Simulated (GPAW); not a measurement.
**Near-edge structure at the Al K edge of Al2O3 (Corundum, R-3c)**

Aim: the dependence of the Al K near-edge features of Al2O3 (Corundum, R-3c) on volume.

Calculated with GPAW 26.7.0; X-ray absorption from dipole matrix elements to empty bands, plane-wave PAW revPBE.

**1. The starting structure**

It takes space group R-3c (No. 167, trigonal). The conventional cell has a = 4.760 Å, b = 4.760 Å, c = 12.996 Å, α = 90.00°, β = 90.00°, γ = 120.00°. Al has 6 O at 1.85 to 1.97 Å nearest. O has 4 Al at 1.85 to 1.97 Å nearest. Farther neighbours and most contacts between anions are not listed.

As a file:

```cif
data_structure
_symmetry_space_group_name_H-M 'R-3c:H'
_symmetry_Int_Tables_number 167
_cell_length_a 4.7605
_cell_length_b 4.7605
_cell_length_c 12.9956
_cell_angle_alpha 90.000
_cell_angle_beta 90.000
_cell_angle_gamma 120.000
_cell_volume 255.05
loop_
_atom_site_label
_atom_site_type_symbol
_atom_site_symmetry_multiplicity
_atom_site_Wyckoff_symbol
_atom_site_fract_x
_atom_site_fract_y
_atom_site_fract_z
_atom_site_occupancy
Al1 Al 12 c 0.66667 0.33333 0.18549 1
O1 O 18 e 0.97335 0.64001 0.08333 1
```

**2. The field without a hole**

The ground state comes first: it tells whether the system has a gap, which decides how the excited electron is treated.

Input file scf.py:

```python
import numpy as np
from ase import Atoms
from ase.parallel import parprint, paropen
from gpaw import GPAW, PW, FermiDirac, Mixer, MixerDif, setup_paths
from gpaw.test import gen
setup_paths.insert(0, '.')
gen('Al', name='nch1s', xcname='revPBE', corehole=(1, 0, 0), write_xml=True)
from gpaw.mpi import world
world.barrier()

atoms = Atoms('Al4O6',
    cell=[[2.38025, 1.37423798, 4.33186667],
     [-2.38025, 1.37423798, 4.33186667],
     [0, -2.74847596, 4.33186667]],
    scaled_positions=[[0.85216, 0.85216, 0.85216],
     [0.64784, 0.64784, 0.64784],
     [0.14784, 0.14784, 0.14784],
     [0.35216, 0.35216, 0.35216],
     [0.05668, 0.75, 0.44332],
     [0.75, 0.44332, 0.05668],
     [0.44332, 0.05668, 0.75],
     [0.94332, 0.25, 0.55668],
     [0.25, 0.55668, 0.94332],
     [0.55668, 0.94332, 0.25]],
    pbc=True)
atoms.calc = calc = GPAW(legacy_gpaw=True, mode=PW(500, force_complex_dtype=True), xc='revPBE', setups={0: 'nch1s'},
    kpts={'size': (6, 6, 6), 'gamma': True}, occupations=FermiDirac(0.05),
    charge=0, mixer=Mixer(0.1, 5, 50), maxiter=150,
    convergence={'density': 0.0001, 'eigenstates': 1e-6}, txt='scf.txt')
energy = atoms.get_potential_energy() + calc.get_reference_energy()
ef = calc.get_fermi_level()
out = dict(energy=energy, fermi=ef, forces=atoms.get_forces().tolist())
parprint(f'all-electron energy {energy:.4f} eV, Fermi level {ef:.4f} eV')
ev = np.array([[calc.get_eigenvalues(k, s) for k in range(len(calc.get_ibz_k_points()))] for s in range(calc.get_number_of_spins())])
out['homo'], out['lumo'], out['counts'] = ev[ev < ef].max(), ev[ev > ef].min(), sorted(set((ev < ef).sum((0, 2)).tolist()))
out['filled'] = (ev[:, 0] < ef).sum(1).tolist()
import json
with paropen('out.json', 'w') as f:
    json.dump(out, f)
```

Command:

```
> OMP_NUM_THREADS=1 mpirun -n 4 gpaw python scf.py
```

Numbers of over 12 decimals in the logs are rounded to 6 here.

The program printed:

```text
Input parameters:
  convergence: {density: 0.0001,
                eigenstates: 1e-06}
  kpts: {gamma: True,
         size: (6, 6, 6)}
  maxiter: 150
  mixer: {backend: pulay,
          beta: 0.1,
          method: separate,
          nmaxold: 5,
          weight: 50}
  mode: {ecut: 500.0,
         force_complex_dtype: True,
         name: pw}
  occupations: {fixmagmom: False,
                name: fermi-dirac,
                width: 0.05}
  setups: {0: nch1s}
  xc: revPBE

Initialize ...

[... PAW data sets ...]

Reference energy: -38677.800849  # eV

Spin-paired calculation

[... convergence settings ...]
Symmetries present (total): 1
  [... symmetry matrices ...]

216 k-points: 6 x 6 x 6 Monkhorst-Pack grid + [1/12,1/12,1/12]
112 k-points in the irreducible part of the Brillouin zone
       k-points in crystal coordinates                weights
   0:     0.00000000    0.00000000    0.00000000          1/216
   1:     0.00000000    0.00000000    0.16666667          2/216
   2:     0.00000000    0.00000000    0.33333333          2/216
   3:     0.00000000    0.00000000    0.50000000          1/216
   4:     0.00000000    0.16666667   -0.33333333          2/216
   5:     0.00000000    0.16666667   -0.16666667          2/216
   6:     0.00000000    0.16666667    0.00000000          2/216
   7:     0.00000000    0.16666667    0.16666667          2/216
   8:     0.00000000    0.16666667    0.33333333          2/216
   9:     0.00000000    0.16666667    0.50000000          2/216
          ...
 111:     0.50000000    0.50000000    0.50000000          1/216

Wave functions: Plane wave expansion
  Cutoff energy: 500.000 eV
  Number of coefficients (min, max): 2140, 2175
  Pulay-stress correction: 0.000000 eV/Ang^3 (de/decut=0.000000)
  Using FFTW library
  Wavefunction extrapolation:
    Improved wavefunction reuse through dual PAW basis

Occupation numbers: Fermi-Dirac:
  width: 0.0500  # eV

Eigensolver
   Davidson(niter=2)

Densities:
  Coarse grid: 27*27*27 grid
  Fine grid: 54*54*54 grid
  Total Charge: 0.000000

Density mixing:
  Method: separate
  Backend: pulay
  Linear mixing parameter: 0.1
  old densities: 5
  Width of damping distribution: 1.1
  Damping of long wavelength oscillations: 50

[... Hamiltonian set-up ...]
Number of atoms: 10
Number of atomic orbitals: 40
Number of bands in calculation: 33
Number of valence electrons: 48
Bands to converge: occupied

... initialized

Initializing position-dependent things.

Density initialized from atomic densities
Creating initial wave functions:
  33 bands from LCAO basis set

            Al

           OAl
                O
         O     O
        O
            AO

            Al

Atomic positions and initial magnetic moments

Positions:
   0 Al     0.000000    0.000000   11.074331    ( 0.0000,  0.0000,  0.0000)
   1 Al    -0.000000   -0.000000    8.419070    ( 0.0000,  0.0000,  0.0000)
   2 Al    -0.000000   -0.000000    1.921270    ( 0.0000,  0.0000,  0.0000)
   3 Al    -0.000000   -0.000000    4.576530    ( 0.0000,  0.0000,  0.0000)
   4 O     -1.650275   -0.109884    5.414833    ( 0.0000,  0.0000,  0.0000)
   5 O      0.729975    1.484122    5.414833    ( 0.0000,  0.0000,  0.0000)
   6 O      0.920300   -1.374238    5.414833    ( 0.0000,  0.0000,  0.0000)
   7 O      1.650275    0.109884    7.580767    ( 0.0000,  0.0000,  0.0000)
   8 O     -0.729975   -1.484122    7.580767    ( 0.0000,  0.0000,  0.0000)
   9 O     -0.920300    1.374238    7.580767    ( 0.0000,  0.0000,  0.0000)

Unit cell:
           periodic     x           y           z      points  spacing
  1. axis:    yes    2.380250    1.374238    4.331867    27     0.1455
  2. axis:    yes   -2.380250    1.374238    4.331867    27     0.1455
  3. axis:    yes    0.000000   -2.748476    4.331867    27     0.1455

  Lengths:   5.130223   5.130223   5.130223
  Angles:   55.286671  55.286671  55.286671

Effective grid spacing dv^(1/3) = 0.1629

iter:   1   -75.644300
iter:   2   -72.647752   -1.48  -0.76
iter:   3   -69.326633   -1.03  -0.86
iter:   4   -69.853573   -1.55  -1.22
iter:   5   -69.613258   -1.83  -1.54
iter:   6   -69.610755   -4.15  -2.51
iter:   7   -69.610432c  -4.02  -2.68
iter:   8   -69.613275c  -3.79  -2.94
iter:   9   -69.612454c  -5.72  -2.57
iter:  10   -69.610212c  -4.24  -2.62
iter:  11   -69.610147c  -5.06  -3.31
iter:  12   -69.610139c  -6.73c -3.86
iter:  13   -69.610140c  -7.49c -4.25c

Converged after 13 iterations.

Dipole moment: (0.000000, 0.000000, -0.000000) |e|*Ang

Energy contributions relative to reference atoms: (reference = -38677.800849)

Kinetic:        +75.901760
Potential:      -62.306476
External:        +0.000000
XC:             -83.377909
Entropy (-ST):   -0.000000
Local:           +0.172485
SIC:             +0.000000
--------------------------
Free energy:    -69.610140
Extrapolated:   -69.610140

Showing only first 2 kpts
 Kpt  Band  Eigenvalues  Occupancy
  0    22      6.34131    2.00000
  0    23      6.38716    2.00000
  0    24     12.64402    0.00000
  0    25     15.58751    0.00000

  1    22      6.29786    2.00000
  1    23      6.34233    2.00000
  1    24     13.27743    0.00000
  1    25     16.10064    0.00000

Fermi level: 7.85242

Gap: 6.257 eV
Transition (v -> c):
  (s=0, k=0, n=23, [0.00, 0.00, 0.00]) -> (s=0, k=0, n=24, [0.00, 0.00, 0.00])
No difference between direct/indirect transitions

Forces in eV/Ang:
  0 Al    0.00010   -0.00004   -0.06907
  1 Al    0.00010    0.00004    0.06906
  2 Al   -0.00010    0.00004    0.06907
  3 Al   -0.00010   -0.00004   -0.06906
  4 O    -0.02985   -0.05230   -0.00004
  5 O    -0.03004    0.05219    0.00006
  6 O     0.06051    0.00011    0.00001
  7 O     0.02986    0.05231    0.00004
  8 O     0.03005   -0.05221   -0.00006
  9 O    -0.06052   -0.00011   -0.00001
Scalar-relativistic atomic revPBE calculation for Al (Aluminium, Z=13)
Core hole in 1s state (1s occupation: 2.0)
450 radial gridpoints.
|------------------------------------------------|
|------------------------------------------------|
[... the atom generator's iteration count ...]

Energy contributions:
-------------------------
Kinetic:     +243.178808
XC:           -18.520966
Potential:   -467.415239
-------------------------
Total:       -242.757397

state      eigenvalue         ekin         rmax
-----------------------------------------------
1s^2.0 :   -55.541492    79.688012        0.078
2s^2.0 :    -3.979028    10.797675        0.497
2p^6.0 :    -2.558490     9.906919        0.429
3s^2.0 :    -0.283807     1.067453        2.101
3p^1.0 :    -0.099166     0.631015        2.643
-----------------------------------------------
(units: Bohr and Hartree)

Generating PAW setup
Kinetic energy of the core from tauc = 240.861642
Cutoffs:
rc(s)=2.050
rc(p)=2.050
rc(d)=2.050
rc(vbar)=1.845
rc(comp)=2.050
rc(nct)=2.050

Kinetic energy of the core states: 240.412886
Charge: 0.0
Core electrons: 10.0
Valence electrons: 3.0
Pseudo-core charge: 0.377945
Shape function alpha=2.380
Pseudo-electron charge 3.467292
state    eigenvalue         norm
--------------------------------
3s(2) :    -0.283807     1.045296
*s    :     0.716193
3p(1) :    -0.099166     0.998755
*p    :     0.900834
*d    :     0.000000
--------------------------------

Diagonalizing with gridspacing h=0.050

state   all-electron     PAW
-------------------------------
3s:      -0.283807    -0.283887
3p:      -0.099166    -0.099220
*d:                    0.024080
*f:                    0.060314
-------------------------------
all-electron energy -38747.4110 eV, Fermi level 7.8524 eV
```

Wall time 46 s (4 MPI ranks of Intel Xeon Platinum 8375C at 2.90GHz (Ice Lake), shared host); peak memory 0.27 GiB; 3.1 min of CPU time.

The mesh shows a gap of 6.26 eV, so the hole is first treated in a charged cell, without the excited electron.

**3. Reference energy of the cell**

The photon energy needs a difference of total energies, so the cell and mesh of the coming hole run are first run without a hole.

This run holds the same structure in another cell (a 5.130 → 4.760 Å, b 5.130 → 4.760 Å, α 55.3 → 117.6°, β 55.3 → 90.0°, γ 55.3 → 60.0°).

Changes to scf.py since step 2:

```diff
@@ -11,18 +11,18 @@
 atoms = Atoms('Al4O6',
-    cell=[[2.38025, 1.37423798, 4.33186667],
-     [-2.38025, 1.37423798, 4.33186667],
-     [0, -2.74847596, 4.33186667]],
-    scaled_positions=[[0.85216, 0.85216, 0.85216],
-     [0.64784, 0.64784, 0.64784],
-     [0.14784, 0.14784, 0.14784],
-     [0.35216, 0.35216, 0.35216],
-     [0.05668, 0.75, 0.44332],
-     [0.75, 0.44332, 0.05668],
-     [0.44332, 0.05668, 0.75],
-     [0.94332, 0.25, 0.55668],
-     [0.25, 0.55668, 0.94332],
-     [0.55668, 0.94332, 0.25]],
+    cell=[[-2.38025, 4.12271393, 0],
+     [2.38025, 4.12271393, 0],
+     [-2.38025, -1.37423798, -4.33186667]],
+    scaled_positions=[[0.85216, 0.29568, 0.44352],
+     [0.64784, 0.70432, 0.05648],
+     [0.14784, 0.70432, 0.55648],
+     [0.35216, 0.29568, 0.94352],
+     [0.75, 0.80668, 0.75],
+     [0.44332, 0.5, 0.75],
+     [0.05668, 0.19332, 0.75],
+     [0.25, 0.19332, 0.25],
+     [0.55668, 0.5, 0.25],
+     [0.94332, 0.80668, 0.25]],
     pbc=True)
 atoms.calc = calc = GPAW(legacy_gpaw=True, mode=PW(500, force_complex_dtype=True), xc='revPBE', setups={0: 'nch1s'},
-    kpts={'size': (6, 6, 6), 'gamma': True}, occupations=FermiDirac(0.05),
+    kpts={'size': (5, 5, 5), 'gamma': True}, occupations=FermiDirac(0.02),
     charge=0, mixer=Mixer(0.1, 5, 50), maxiter=150,
```

The program printed:

```text
Input parameters:
  convergence: {density: 0.0001,
                eigenstates: 1e-06}
  kpts: {gamma: True,
         size: (5, 5, 5)}
  maxiter: 150
  mixer: {backend: pulay,
          beta: 0.1,
          method: separate,
          nmaxold: 5,
          weight: 50}
  mode: {ecut: 500.0,
         force_complex_dtype: True,
         name: pw}
  occupations: {fixmagmom: False,
                name: fermi-dirac,
[...]
--------------------------------
3s(2) :    -0.283807     1.045296
*s    :     0.716193
3p(1) :    -0.099166     0.998755
*p    :     0.900834
*d    :     0.000000
--------------------------------

Diagonalizing with gridspacing h=0.050

state   all-electron     PAW
-------------------------------
3s:      -0.283807    -0.283887
3p:      -0.099166    -0.099220
*d:                    0.024080
*f:                    0.060314
-------------------------------
all-electron energy -38747.4135 eV, Fermi level 7.6526 eV
[key lines of the parts left out:]
Converged after 13 iterations.
Dipole moment: (-0.000000, -0.000000, 0.000000) |e|*Ang
Free energy:    -69.612632
Fermi level: 7.65264
```

It took 23 s on 4 MPI ranks; peak memory 0.24 GiB; 90 s of CPU time.

Reference energy: -38747.414 eV with the cores included.

(Part 1 of 4 ends here.)

[Banner, clock and machine lines of the logs are left out without a mark of their own.]

[Logs are printed without paths, hosts, clocks, repeated set-up lines and the standing remarks that a program may print on its own settings, such as how far it seeks lower states.]

[Hosts, paths, dates, database ids (printed as entryN), source tags and the programs' standing remarks are cut or masked in the printed files.]

[Lists of maxima count a maximum above −3 eV only where it reaches 4 % of the highest in the window and stands out from its surroundings by 2 % of it (1.5 % where it reaches 55 %); shoulders and weaker maxima are passed over, and of the rest the first, up to two pre-edge ones and the few strongest are named.]
